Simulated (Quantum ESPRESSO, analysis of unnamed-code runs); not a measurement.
# Calculated records

**LiF (Fm-3m):H_F (0), modes by finite differences (Quantum ESPRESSO)**

The cell holds 54 atoms: 27 Li, 26 F and 1 H. Its edges and angles: a = 8.298 Å, b = 8.298 Å, c = 8.298 Å, α = 60.0°, β = 60.0°, γ = 60.0°. It derives from LiF. Nearest the centre at fractional (0.500, 0.500, 0.500): H28 at 0.01 Å, Li35 at 1.96 Å, Li33 at 1.97 Å, Li47 at 1.97 Å, Li51 at 1.97 Å, Li29 at 1.97 Å, Li45 at 1.97 Å, F16 at 2.76 Å.

| Item | Value |
| --- | --- |
| method | Quantum ESPRESSO plane-wave DFT, LDA, GBRV 1.5 LDA potentials; relaxation of all atoms of a defect supercell at fixed charge in a uniform background (and 2 further levels or steps) |
| program | Quantum ESPRESSO 7.5 and analysis of the unnamed code runs 0.2.0 |
| settings of one run | cutoff 612.256 eV, 140 bands, valence H: 1.0, F: 7.0, Li: 3.0 e, potential kinds H: us, F: us, Li: us, LDA form PZ81 |
| cost | 43 runs, 6.9 min in all on 4 MPI ranks of Arm Neoverse V2, shared host (the runs of this entry) |
| notes | Limits: harmonic modes at zero temperature, one cell at the zone centre, and LDA’s own bond lengths, which move frequencies by a few per cent; hydrogen in a bridge or a short hydrogen bond is strongly anharmonic, and modes on the outer displaced atoms depend on the cut. |
| atoms displaced | 7 |
| highest modes | 1009, 1008, 1005, 519 cm⁻¹ |
| highest mode lies on | H28, share 0.99 |

The highest mode lies at 1009 cm⁻¹, with a share of 0.99 on H28. In the relaxed cell the nearest neighbours of H28 are Li33 at 1.97 Å, Li35 at 1.97 Å and Li47 at 1.97 Å.

[Hosts, paths, dates, database ids (printed as entryN), source tags and the programs' standing remarks are cut or masked in the printed files.]
